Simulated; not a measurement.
# 4-layer 1T-CoClBr (AA) in a perpendicular field

What dipole does a perpendicular field induce in the 4-layer 1T-CoClBr (AA), and does the gap follow? A positive field points along +c.

Program: an electronic-structure code. Level of theory: plane-wave DFT, PBE+U-D3(BJ), built-in PAW. Results are calculated unless marked as measured.

In doubt: warnings of the run leave room for a lower electronic state, so energies may not be the lowest and differences between runs may mislead.

## 1. The structure

The cell holds 12 atoms: 4 Br, 4 Co and 4 Cl. Cell: a = 3.635 Å, b = 3.635 Å, c = 66.624 Å, α = 90.0°, β = 90.0°, γ = 120.0°. Regions: layer 1: 1T-CoClBr, 3 atoms (1 Br, 1 Co and 1 Cl); layer 2: 1T-CoClBr, 3 atoms (1 Br, 1 Co and 1 Cl); layer 3: 1T-CoClBr, 3 atoms (1 Br, 1 Co and 1 Cl); layer 4: 1T-CoClBr, 3 atoms (1 Br, 1 Co and 1 Cl). Vacuum lies along c.

Structure file:

```cif
data_structure
_symmetry_space_group_name_H-M 'P 1'
_symmetry_Int_Tables_number 1
_cell_length_a 3.6350
_cell_length_b 3.6350
_cell_length_c 66.6235
_cell_angle_alpha 90.000
_cell_angle_beta 90.000
_cell_angle_gamma 120.000
_cell_volume 762.37
loop_
_atom_site_label
_atom_site_type_symbol
_atom_site_fract_x
_atom_site_fract_y
_atom_site_fract_z
_atom_site_occupancy
Br1 Br 0.66667 0.33333 0.36624 1
Co2 Co 0.00000 0.00000 0.38423 1
Cl3 Cl 0.33333 0.66667 0.39766 1
Br4 Br 0.66667 0.33333 0.44494 1
Co5 Co 0.00000 0.00000 0.46293 1
Cl6 Cl 0.33333 0.66667 0.47636 1
Br7 Br 0.66667 0.33333 0.52364 1
Co8 Co 0.00000 0.00000 0.54164 1
Cl9 Cl 0.33333 0.66667 0.55506 1
Br10 Br 0.66667 0.33333 0.60234 1
Co11 Co 0.00000 0.00000 0.62034 1
Cl12 Cl 0.33333 0.66667 0.63376 1
```

## 2. Relaxing the slab

The starting cell is a guess, so the in-plane lattice and the atoms are relaxed first, with the slab cut off from its images along the normal.

The input, input.yaml:

```yaml
crystal:
  lattice:
    - [3.635, 0.0, 0.0]
    - [-1.8175, 3.1480023428, 0.0]
    - [0.0, 0.0, 66.6235080367]
  atoms:
    - { symbol: Br, position: [0.6666666667, 0.3333333333, 0.3662370944] }
    - { symbol: Co, position: [0.0, 0.0, 0.3842329918], spin: 3.0 }
    - { symbol: Cl, position: [0.3333333333, 0.6666666667, 0.3976580908] }
    - { symbol: Br, position: [0.6666666667, 0.3333333333, 0.4449386993] }
    - { symbol: Co, position: [0.0, 0.0, 0.4629345967], spin: 3.0 }
    - { symbol: Cl, position: [0.3333333333, 0.6666666667, 0.4763596957] }
    - { symbol: Br, position: [0.6666666667, 0.3333333333, 0.5236403043] }
    - { symbol: Co, position: [0.0, 0.0, 0.5416362017], spin: 3.0 }
    - { symbol: Cl, position: [0.3333333333, 0.6666666667, 0.5550613007] }
    - { symbol: Br, position: [0.6666666667, 0.3333333333, 0.6023419092] }
    - { symbol: Co, position: [0.0, 0.0, 0.6203378066], spin: 3.0 }
    - { symbol: Cl, position: [0.3333333333, 0.6666666667, 0.6337629056] }
  periodic: [true, true, false]
magnetization:
  spin_polarized: true
kpoints:
  mp_grid: { grid: [12, 12, 1] }
hamiltonian:
  xc: pbe
  dispersion: d3bj
  hubbard: { sites: [{ species: Co, l: d, u_eff: 3.0 }] }
scf:
  occupations: { method: fermi_dirac, width: 0.05 }
  convergence: { dr2_threshold: 1.0e-09 }
relax:
  f_tol: 0.004
  max_steps: 90
  cell: {}
output:
  write_potential: true
  write_density: true
  volumetric_format: npy
```

Launch:

```sh
$ dft run input.yaml --threads 8 --pin off --max-ram 12288MiB --backend cpu --events-out ev --progress --plain --runs-dir out
```

Numbers of over 12 decimals in the logs are rounded to 6 here.

What it wrote:

```text
Warning: relax.cell: scf.convergence.dr2_threshold = 1e-9 eV is looser than the 1.5500919995e-10 eV advised for a relaxation that steers and ends on the stress (1e-10 eV for each atom of the cell: 12, times the square of relax.cell.stress_2d_tol = 0.05 N/m over 27.8 Å (the atoms' height at the walk's start and 5 Å past either face), 1.797e-2 GPa, over a crystal's default 0.05). What an SCF threshold leaves in a stress goes as its square root, and in the free energy as the threshold itself, and one threshold admits the most on a small cell: [figures from the program's tests cut] Set scf.convergence.dr2_threshold to 1.5500919995e-10 eV or tighter. [rest of the remark cut]
Br: projections on atomic orbitals take those of the free atom [Ar 3d10] 4s2 4p5, of charge +0.00 (hamiltonian.pseudopotentials.projection_atoms); the dataset's partial waves leave at most 2.8e-6 of an orbital's norm unspanned inside its sphere
Co: projections on atomic orbitals take those of the free atom [Ne] 3s2 3p6 3d7 4s2, of charge +0.00 (hamiltonian.pseudopotentials.projection_atoms); the dataset's partial waves leave at most 1.4e-6 of an orbital's norm unspanned inside its sphere
Cl: projections on atomic orbitals take those of the free atom [Ne] 3s2 3p5, of charge +0.00 (hamiltonian.pseudopotentials.projection_atoms); the dataset's partial waves leave at most 2.1e-7 of an orbital's norm unspanned inside its sphere
Engine: dft, aarch64-unknown-linux-gnu
Pseudopotentials: kind: paw
Pseudopotential: Br, paw, valence charge 7, recommended cutoff 420 eV (normal), Br.paw
Pseudopotential: Co, paw, valence charge 17, recommended cutoff 420 eV (normal), Co.paw
Pseudopotential: Cl, paw, valence charge 7, recommended cutoff 420 eV (normal), Cl.paw
Functional definition: PBE
  parameter kappa = 0.804
  parameter beta = 0.066725
  exchange = pbe_x(kappa = kappa, mu = beta*pi^2/3)
  correlation = pbe_c(beta = beta)
Crystal: 12 atoms, lattice volume = 762.372 Å³
Basis set: ecut = 420 eV, 14707 PW (Γ), exchange–correlation on 50×50×900 points (8 copies of the dense FFT grid, shifted against one another)
Bands: 82, of which v1, the nominal top of the filled ones, is band 62 counted from 1 (61 counted from 0)
Symmetry: 6 space group operations
Space group: P3m1 (ITA 156), of the structure as read, at distance tolerance 9.1e-5 Å
Magnetic group: BNS 156.49 (UNI 1279), of the structure as read, at distance tolerance 9.1e-5 Å
k-points: 19 of 144 (time reversal used)
Non-local potential: Br, projectors of the file, l = 0: 2, l = 1: 2, l = 2: 2
Non-local potential: Co, projectors of the file, l = 0: 3, l = 1: 2, l = 2: 3, l = 3: 1
Non-local potential: Cl, projectors of the file, l = 0: 2, l = 1: 2, l = 2: 2
PAW form: soft (Blöchl's): semilocal exchange-correlation on the pseudo side does not see the compensation charge
PAW one-centre angular grid: Br, 110 points (default); XC on 64 Gauss nodes
PAW one-centre angular grid: Co, 590 points (default); XC on 64 Gauss nodes
PAW one-centre angular grid: Cl, 110 points (default); XC on 64 Gauss nodes
Initial density: superposition of atomic densities (neutral atoms: chi_scale 0, normalization atom)
Starting moments: Σ|m| = 12 μB on 4 of 12 sites
Initial wavefunctions: pseudopotential atomic-orbital guess
Functional: x = pbe(κ = 0.804, μ = 0.219515), c = pbe(β = 0.066725)
SCF iter   1: F=—  HF=-35951.467709 eV  |F-HF|=—  |Δ(HF+E_count)|=         —  Δρ=3.23e-2 (↑9.06e-3 ↓3.23e-2)  dr2=7.53e0  dr2_m=2.00e0  M=11.525 μB ∫|m|=11.541 μB  β_m=0.30  ethr=3.10e-3  ⟨swp⟩=17.2  Hψ=23426  notcnv=0  defer=35
preconditioner: auto → none  [metal: Δε(μ)=0.006 eV  Ē_g=11.016 eV  σ=0.050 eV  W_gap=0.03  n_scr=72 (ndim 8)  ℏωp=12.9 eV  f_vac=0.681  D(μ)=15.82/eV (n_scr^D=40)  sad-step TF]
SCF iter   2: F=—  HF=-35951.886937 eV  |F-HF|=—  |Δ(HF+E_count)|=   4.19e-1  Δρ=1.33e-2 (↑9.69e-3 ↓1.33e-2)  dr2=1.33e0  dr2_m=4.02e-1  M=11.999 μB ∫|m|=12.031 μB  β_m=0.30  ethr=3.10e-3  ⟨swp⟩=3.4  Hψ=6386  notcnv=0  defer=428
SCF iter   3: F=—  HF=-35952.992101 eV  |F-HF|=—  |Δ(HF+E_count)|=    1.11e0  Δρ=3.14e-2 (↑5.92e-3 ↓3.14e-2)  dr2=6.61e1  dr2_m=1.73e0  M=11.650 μB ∫|m|=11.722 μB  β_m=0.30  ethr=1.07e-3  ⟨swp⟩=3.5  Hψ=5922  notcnv=0  defer=421
SCF iter   4: F=—  HF=-36132.984461 eV  |F-HF|=—  |Δ(HF+E_count)|=    1.80e2  Δρ=1.79e-1 (↑1.79e-1 ↓1.75e-1)  dr2=5.79e4  dr2_m=4.25e1  M=3.999 μB ∫|m|=4.854 μB  β_m=0.30  ethr=1.07e-3  ⟨swp⟩=29.2  Hψ=32728  notcnv=1  defer=441
SCF iter   5: F=—  HF=-35961.723138 eV  |F-HF|=—  |Δ(HF+E_count)|=    1.71e2  Δρ=1.01e-1 (↑2.45e-2 ↓1.01e-1)  dr2=4.77e2  dr2_m=1.37e1  M=6.211 μB ∫|m|=7.484 μB  β_m=0.30  ethr=1.07e-3  ⟨swp⟩=12.4  Hψ=18446  notcnv=0  defer=383
SCF iter   6: F=—  HF=-35969.245652 eV  |F-HF|=—  |Δ(HF+E_count)|=    7.52e0  Δρ=1.07e-1 (↑3.26e-2 ↓1.07e-1)  dr2=7.50e2  dr2_m=1.10e1  M=6.202 μB ∫|m|=7.513 μB  β_m=0.30  ethr=1.07e-3  ⟨swp⟩=8.0  Hψ=9671  notcnv=0  defer=379
SCF iter   7: F=—  HF=-35963.486845 eV  |F-HF|=—  |Δ(HF+E_count)|=    5.76e0  Δρ=1.34e-1 (↑4.21e-2 ↓1.34e-1)  dr2=6.14e2  dr2_m=2.03e1  M=5.183 μB ∫|m|=6.553 μB  β_m=0.30  ethr=1.07e-3  ⟨swp⟩=7.3  Hψ=9430  notcnv=0  defer=385
SCF iter   8: F=—  HF=-35952.975036 eV  |F-HF|=—  |Δ(HF+E_count)|=    1.05e1  Δρ=2.50e-2 (↑1.80e-2 ↓2.50e-2)  dr2=7.30e1  dr2_m=7.49e-1  M=7.564 μB ∫|m|=7.851 μB  β_m=0.30  ethr=1.07e-3  ⟨swp⟩=6.1  Hψ=8781  notcnv=0  defer=401
SCF iter   9: F=—  HF=-35953.708635 eV  |F-HF|=—  |Δ(HF+E_count)|=   7.34e-1  Δρ=2.08e-2 (↑1.02e-2 ↓2.08e-2)  dr2=1.09e1  dr2_m=5.70e-1  M=6.834 μB ∫|m|=7.267 μB  β_m=0.30  ethr=1.07e-3  ⟨swp⟩=3.9  Hψ=5636  notcnv=0  defer=399
Mixer restart at iter 9: flushing history
spin-set hold released at iteration 9 (site moments contracting): the magnetisation degrees of freedom join the quasi-Newton model from the next iteration; the mixer history was flushed
SCF iter  10: F=—  HF=-35992.422064 eV  |F-HF|=—  |Δ(HF+E_count)|=    3.87e1  Δρ=1.51e-1 (↑8.38e-2 ↓1.51e-1)  dr2=3.52e3  dr2_m=1.51e1  M=6.948 μB ∫|m|=8.338 μB  β_m=0.03  ethr=1.07e-3  ⟨swp⟩=13.8  Hψ=17270  notcnv=0  defer=472  recentre
SCF iter  11: F=—  HF=-35954.445513 eV  |F-HF|=—  |Δ(HF+E_count)|=    3.80e1  Δρ=2.98e-2 (↑2.98e-2 ↓2.26e-2)  dr2=2.71e2  dr2_m=1.01e0  M=7.780 μB ∫|m|=8.696 μB  β_m=0.01  ethr=1.07e-3  ⟨swp⟩=7.9  Hψ=10943  notcnv=0  defer=339
SCF iter  12: F=—  HF=-35953.939035 eV  |F-HF|=—  |Δ(HF+E_count)|=   5.06e-1  Δρ=1.91e-2 (↑1.63e-2 ↓1.91e-2)  dr2=6.24e1  dr2_m=3.51e-1  M=6.974 μB ∫|m|=7.597 μB  β_m=0.01  ethr=1.07e-3  ⟨swp⟩=2.3  Hψ=4219  notcnv=0  defer=374
[...]
iter 47 met the thresholds in force, and the SCF goes on: an eigenvalue changes by 2.00 meV, over its tolerance of 1.09 meV (output.eigenvalues, Limitations)
SCF iter  47: F=-35960.722066 eV  HF=-35960.722066 eV  |F-HF|=8.73e-11  |Δ(HF+E_count)|=  4.00e-10  Δρ=1.19e-7 (↑3.75e-8 ↓1.19e-7)  dr2=2.77e-10  dr2_m=2.45e-11  M=12.000 μB ∫|m|=12.110 μB  β_m=1.00  ethr=1.00e-12  ⟨swp⟩=2.6  Hψ=6038  notcnv=0
Mixer restart at iter 47: flushing history
SCF iter  48: F=-35960.722066 eV  HF=-35960.722066 eV  |F-HF|=5.32e-9  |Δ(HF+E_count)|=   1.45e-9  Δρ=2.94e-7 (↑1.71e-7 ↓2.94e-7)  dr2=4.81e-9  dr2_m=3.98e-11  M=12.000 μB ∫|m|=12.110 μB  β_m=1.00  ethr=1.00e-12  ⟨swp⟩=2.9  Hψ=5182  notcnv=0  defer=432  κ⁻¹=1.0e0(r=1)
SCF iter  49: F=-35960.722066 eV  HF=-35960.722066 eV  |F-HF|=0.00e0  |Δ(HF+E_count)|=  8.73e-11  Δρ=4.65e-8 (↑1.70e-8 ↓4.65e-8)  dr2=3.22e-11  dr2_m=3.45e-12  M=12.000 μB ∫|m|=12.110 μB  ethr=1.00e-12  ⟨swp⟩=2.0  Hψ=9372  notcnv=0
SCF 1 converged in 49 iterations: F = -35960.722066 eV  dr2 = 3.22e-11
Symmetry: 2 space group operations
k-points: 43 of 144 (time reversal used)
Initial density: read from a saved state, or passed on in memory by an earlier SCF of this step, an earlier step, the calling program or the single point that the run made first
Initial wavefunctions: those read from a saved state, or passed on in memory by an earlier step or the calling program
iter 1 solved again at ethr=1.00e-12 eV; its pass at ethr=8.06e-7 eV (dr2=3.23e-11 eV) is discarded
SCF iter   1: F=—  HF=-35960.722066 eV  |F-HF|=—  |Δ(HF+E_count)|=         —  Δρ=4.68e-8 (↑1.67e-8 ↓4.68e-8)  dr2=3.28e-11  dr2_m=3.53e-12  M=12.000 μB ∫|m|=12.110 μB  ethr=1.00e-12  ⟨swp⟩=1.2  Hψ=50314  notcnv=0
preconditioner: auto → Resta (q_TF=auto, 2.012 Å⁻¹)  ε∞=2.5  [insulator: Δε(μ)=1.463 eV  Ē_g=10.535 eV  σ=0.050 eV  W_gap=1.00  n_scr=84 (ndim 8)  ℏωp=12.8 eV  f_vac=0.644  D(μ)=0.00/eV (n_scr^D=0)  ε∞_Penn≈2.5  vacuum switching on, ρ_ref=8.0e-3 e/Å³]
spin=Collinear: Resta preconditioning applied to the charge; magnetization (m = ρ↑ − ρ↓) channel mixes plain (no charge-response kernel on spin).
SCF iter   2: F=—  HF=-35960.719485 eV  |F-HF|=—  |Δ(HF+E_count)|=   2.58e-3  Δρ=2.54e-4 (↑1.26e-4 ↓2.54e-4)  dr2=8.93e-4  dr2_m=4.08e-5  M=12.000 μB ∫|m|=12.110 μB  ethr=8.06e-7  ⟨swp⟩=1.6  Hψ=27879  notcnv=0
SCF iter   3: F=—  HF=-35960.722056 eV  |F-HF|=—  |Δ(HF+E_count)|=   2.57e-3  Δρ=4.12e-5 (↑1.74e-5 ↓4.12e-5)  dr2=6.76e-5  dr2_m=1.85e-6  M=12.000 μB ∫|m|=12.110 μB  ethr=8.06e-7  ⟨swp⟩=1.1  Hψ=16506  notcnv=0
SCF iter   4: F=—  HF=-35960.722067 eV  |F-HF|=—  |Δ(HF+E_count)|=   1.03e-5  Δρ=5.23e-6 (↑2.62e-6 ↓5.23e-6)  dr2=2.21e-6  dr2_m=2.59e-8  M=12.000 μB ∫|m|=12.110 μB  ethr=6.17e-8  ⟨swp⟩=1.0  Hψ=14448  notcnv=0
a single-point calculation of the run's input, under the relaxation's own `scf.mixing.negative_modes` where the relaxation goes by `scf.lower_state_search: light` itself or types `scf.max_iter`, was made at the relaxed geometry, from the atoms, in 53 SCF iterations in all. It converged -0.0 meV from the relaxation's final energy, with moments (0.14, 2.59, 0.12, 0.14, 2.59, 0.12, 0.14, 2.59, 0.12, 0.14, 2.59, 0.12 Boh [...]
SCF converged after 10 iterations
an eigenvalue changed by more than its tolerance at an iteration that met the thresholds in force, so the SCF went on 2 times, its first undamped step at iteration 8: the last check found none over its tolerance
Magnetization: 12.0000 μB (68.0000 up, 56.0000 down)
Absolute magnetization: 12.0992 μB (∫|ρ↑−ρ↓|, with the PAW one-centre terms)
Spin contamination: 0.0177 ħ² per cell (⟨S²⟩ above its minimum at these occupations)
Per-site moments (μB) at R_I (Å): [(0.136230, 1.067528), (2.589150, 1.017508), (0.120416, 1.017508), (0.137490, 1.066150), (2.588138, 1.017433), (0.120949, 1.017433), (0.137490, 1.066077), (2.588165, 1.017479), (0.120931, 1.017479), (0.136646, 1.066221), (2.590883, 1.019196), (0.118886, 1.019196)]
Free energy (F): -35960.722066 eV
Harris-Foulkes:  -35960.722066 eV  (|F-HF|=2.33e-10)
Internal energy: -35960.722066 eV  (E = F + TS)
E sigma→0 (E₀):  -35960.722066 eV
Entropy (-TS):   -0.000000 eV (-0.000 meV/atom)
Fermi energy:    -5.782231 eV
--- Per-component energies (eV) ---
  E_band       = -3424.553377
  E_kinetic    = 2944.504866
  E_local      = -1091638.981748  (includes V_loc(G=0)·N_el)
  E_nonlocal   = 2255.559730
  E_hartree    = 543378.402764
  E_xc         = -2103.872221
  E_vxc        = -1697.994352  (∫ρ·V_xc dr)
  E_hubbard    = 2.120624  (on-site DFT+U / exact-exchange correction)
  E_vhub       = -39.924730  (the Hubbard potential's part of the band-sum identity)
  E_paw        = -17698.920304  (= ΣΔE_a)
  E_vpaw       = -2004.522365  (= ΣTr[D̂ρ^β])
  E_aug_tail   = 0.000708  (compensation charges beyond the density's cutoff)
  E_ewald      = 526903.265905
  E_disp       = -2.802390  (pairwise vdW)
  E_smearing   = -0.000000  (= −TS)
  E_closure    = 0.000000  (closes the sum)
  Σ components = -35960.722066   (vs F -35960.722066, Δ=0.00e0)
--- Forces (eV/Å), atoms counted from 1 ---
  atom   1  Br    -0.00000000    -0.00000000     0.00149771
  atom   2  Co     0.00000000    -0.00000000     0.00154885
  atom   3  Cl     0.00000000     0.00000000    -0.00317806
  atom   4  Br     0.00000000    -0.00000000     0.00106409
  atom   5  Co    -0.00000000    -0.00000000     0.00116812
  atom   6  Cl    -0.00000000     0.00000000    -0.00165439
  atom   7  Br     0.00000000    -0.00000000    -0.00035440
  atom   8  Co     0.00000000    -0.00000000     0.00166700
  atom   9  Cl     0.00000000     0.00000000    -0.00157910
  atom  10  Br     0.00000000    -0.00000000     0.00061034
  atom  11  Co    -0.00000000    -0.00000000    -0.00059865
  atom  12  Cl     0.00000000     0.00000000    -0.00019204
  max |Σ_I F_I| component: 5.22e-7 eV/Å
--- 2D stress c σ (N/m, compression-positive) ---
       -0.028784       0.000000      -0.000000
        0.000000      -0.028784      -0.000000
       -0.000000      -0.000000      -0.000000
  P = ½ c Tr σ = -0.0288 N/m
--- Band table (eV; the first three rows and the last of 38) ---
  k-point 0 ↑: bands = [... 58 lower, -7.6721, -7.5699, -6.9590, -6.9590, -6.8104, -6.8104, -6.6401, -6.6401, ... 16 higher]
  k-point 1 ↑: bands = [... 58 lower, -7.7151, -7.5329, -7.2271, -7.0683, -6.9993, -6.8978, -6.8496, -6.7219, ... 16 higher]
  k-point 2 ↑: bands = [... 58 lower, -7.8535, -7.7833, -7.6313, -7.5410, -7.3722, -7.1800, -7.0875, -6.9340, ... 16 higher]
  k-point 18 ↓: bands = [... 58 lower, -4.6667, -4.5274, -4.4836, -4.3913, -4.3494, -4.2091, -4.1770, -4.0357, ... 16 higher]
  the weakly bound empty levels are not read free of the cell's end (hubbard_term)
--- Relaxed structure (11 steps of the walk, 11 accepted, 1 SCFs on fresh bases) ---
  F+E_penalty+E_count = -35960.72206642 eV   max|allowed force component| = 3.178e-3 eV/Å   (the final SCF, on the basis selected at the relaxed cell)
  cell:  # Å, volume = 771.7431 Å³
    - [3.657272, 0, 0]
    - [-1.828636, 3.167291, 0]
    - [0, 0, 66.6235080367]
  atoms:
    - { symbol: Br, position: [0.666667, 0.333333, 0.345848] }
    - { symbol: Co, position: [-2.784081065367712e-17, -1.2473197545176395e-17, 0.368307] }
    - { symbol: Cl, position: [0.333333, 0.666667, 0.387447] }
    - { symbol: Br, position: [0.666667, 0.333333, 0.434985] }
    - { symbol: Co, position: [-9.749987128498946e-18, -4.368174369255738e-18, 0.457357] }
    - { symbol: Cl, position: [0.333333, 0.666667, 0.476492] }
    - { symbol: Br, position: [0.666667, 0.333333, 0.523941] }
    - { symbol: Co, position: [8.168230674148119e-18, 3.659518253997476e-18, 0.546309] }
    - { symbol: Cl, position: [0.333333, 0.666667, 0.565446] }
    - { symbol: Br, position: [0.666667, 0.333333, 0.612999] }
    - { symbol: Co, position: [2.6289252758468137e-17, 1.1778070942346539e-17, 0.635376] }
    - { symbol: Cl, position: [0.333333, 0.666667, 0.654634] }
```

Run time: 21 min. Hardware: 8 threads of Arm Neoverse V2, shared host; peak memory 11 GiB; 2.7 h of CPU time.

The steps of the relaxation:

```csv
step,energy less that of the first step (eV),largest force component (eV/Å),volume (Å³)
1,0.0000,3.3235,762.37
2,-3.3641,1.7843,770.97
3,-4.0033,0.4381,802.84
4,-4.1134,0.2300,800.82
5,-4.2055,0.1218,791.93
6,-4.2602,0.0575,780.45
7,-4.2861,0.1045,773.86
8,-4.3020,0.0814,769.45
9,-4.3045,0.0222,772.10
10,-4.3048,0.0062,772.06
11,-4.3049,0.0032,771.74
12*,-4.3058,0.0032,771.74
12*,-4.3058,0.0032,771.74
```

Relaxation steps marked * repeat the geometry before them on a plane-wave basis chosen anew for their cell, so energy and pressure can jump there.

```
cell as run  before  after  change
      a (Å)   3.635  3.657  +0.6 %
      b (Å)   3.635  3.657  +0.6 %
```

The atoms that moved most (Å, along periodic axes as changes of fractional coordinates times the final cell, across vacuum about the mean position):

```csv
atom,dx,dy,dz,length
Cl12,0.000,0.000,1.391,1.391
Br1,0.000,0.000,-1.358,1.358
Co2,0.000,0.000,-1.061,1.061
Co11,0.000,0.000,1.002,1.002
Br10,0.000,0.000,0.710,0.710
Cl9,0.000,0.000,0.692,0.692
Cl3,0.000,0.000,-0.680,0.680
Br4,0.000,0.000,-0.663,0.663
```

Numbers from this step:

```
total moment : 12.00 μB
```

Site moment by atom:

| atom | site moment (μB) |
| --- | --- |
| Br1 | 0.14 |
| Co2 | 2.59 |
| Cl3 | 0.12 |
| Br4 | 0.14 |
| Co5 | 2.59 |
| Cl6 | 0.12 |
| Br7 | 0.14 |
| Co8 | 2.59 |
| Cl9 | 0.12 |
| Br10 | 0.14 |
| Co11 | 2.59 |
| Cl12 | 0.12 |

The lattice constant a goes from 3.635 to 3.657 Å.

(Continued in part 2 of 5.)

[Logs are printed without paths, hosts, clocks, repeated set-up lines and the standing remarks that a program may print on its own settings, such as how far it seeks lower states.]

[Hosts, paths, dates, database ids (printed as entryN), source tags and the programs' standing remarks are cut or masked in the printed files.]

[Maps of the electrostatic potential energy from the program leave out the sawtooth potential of an applied field or a dipole correction, so their vacuum need not be flat; planar profiles and work functions include it.]
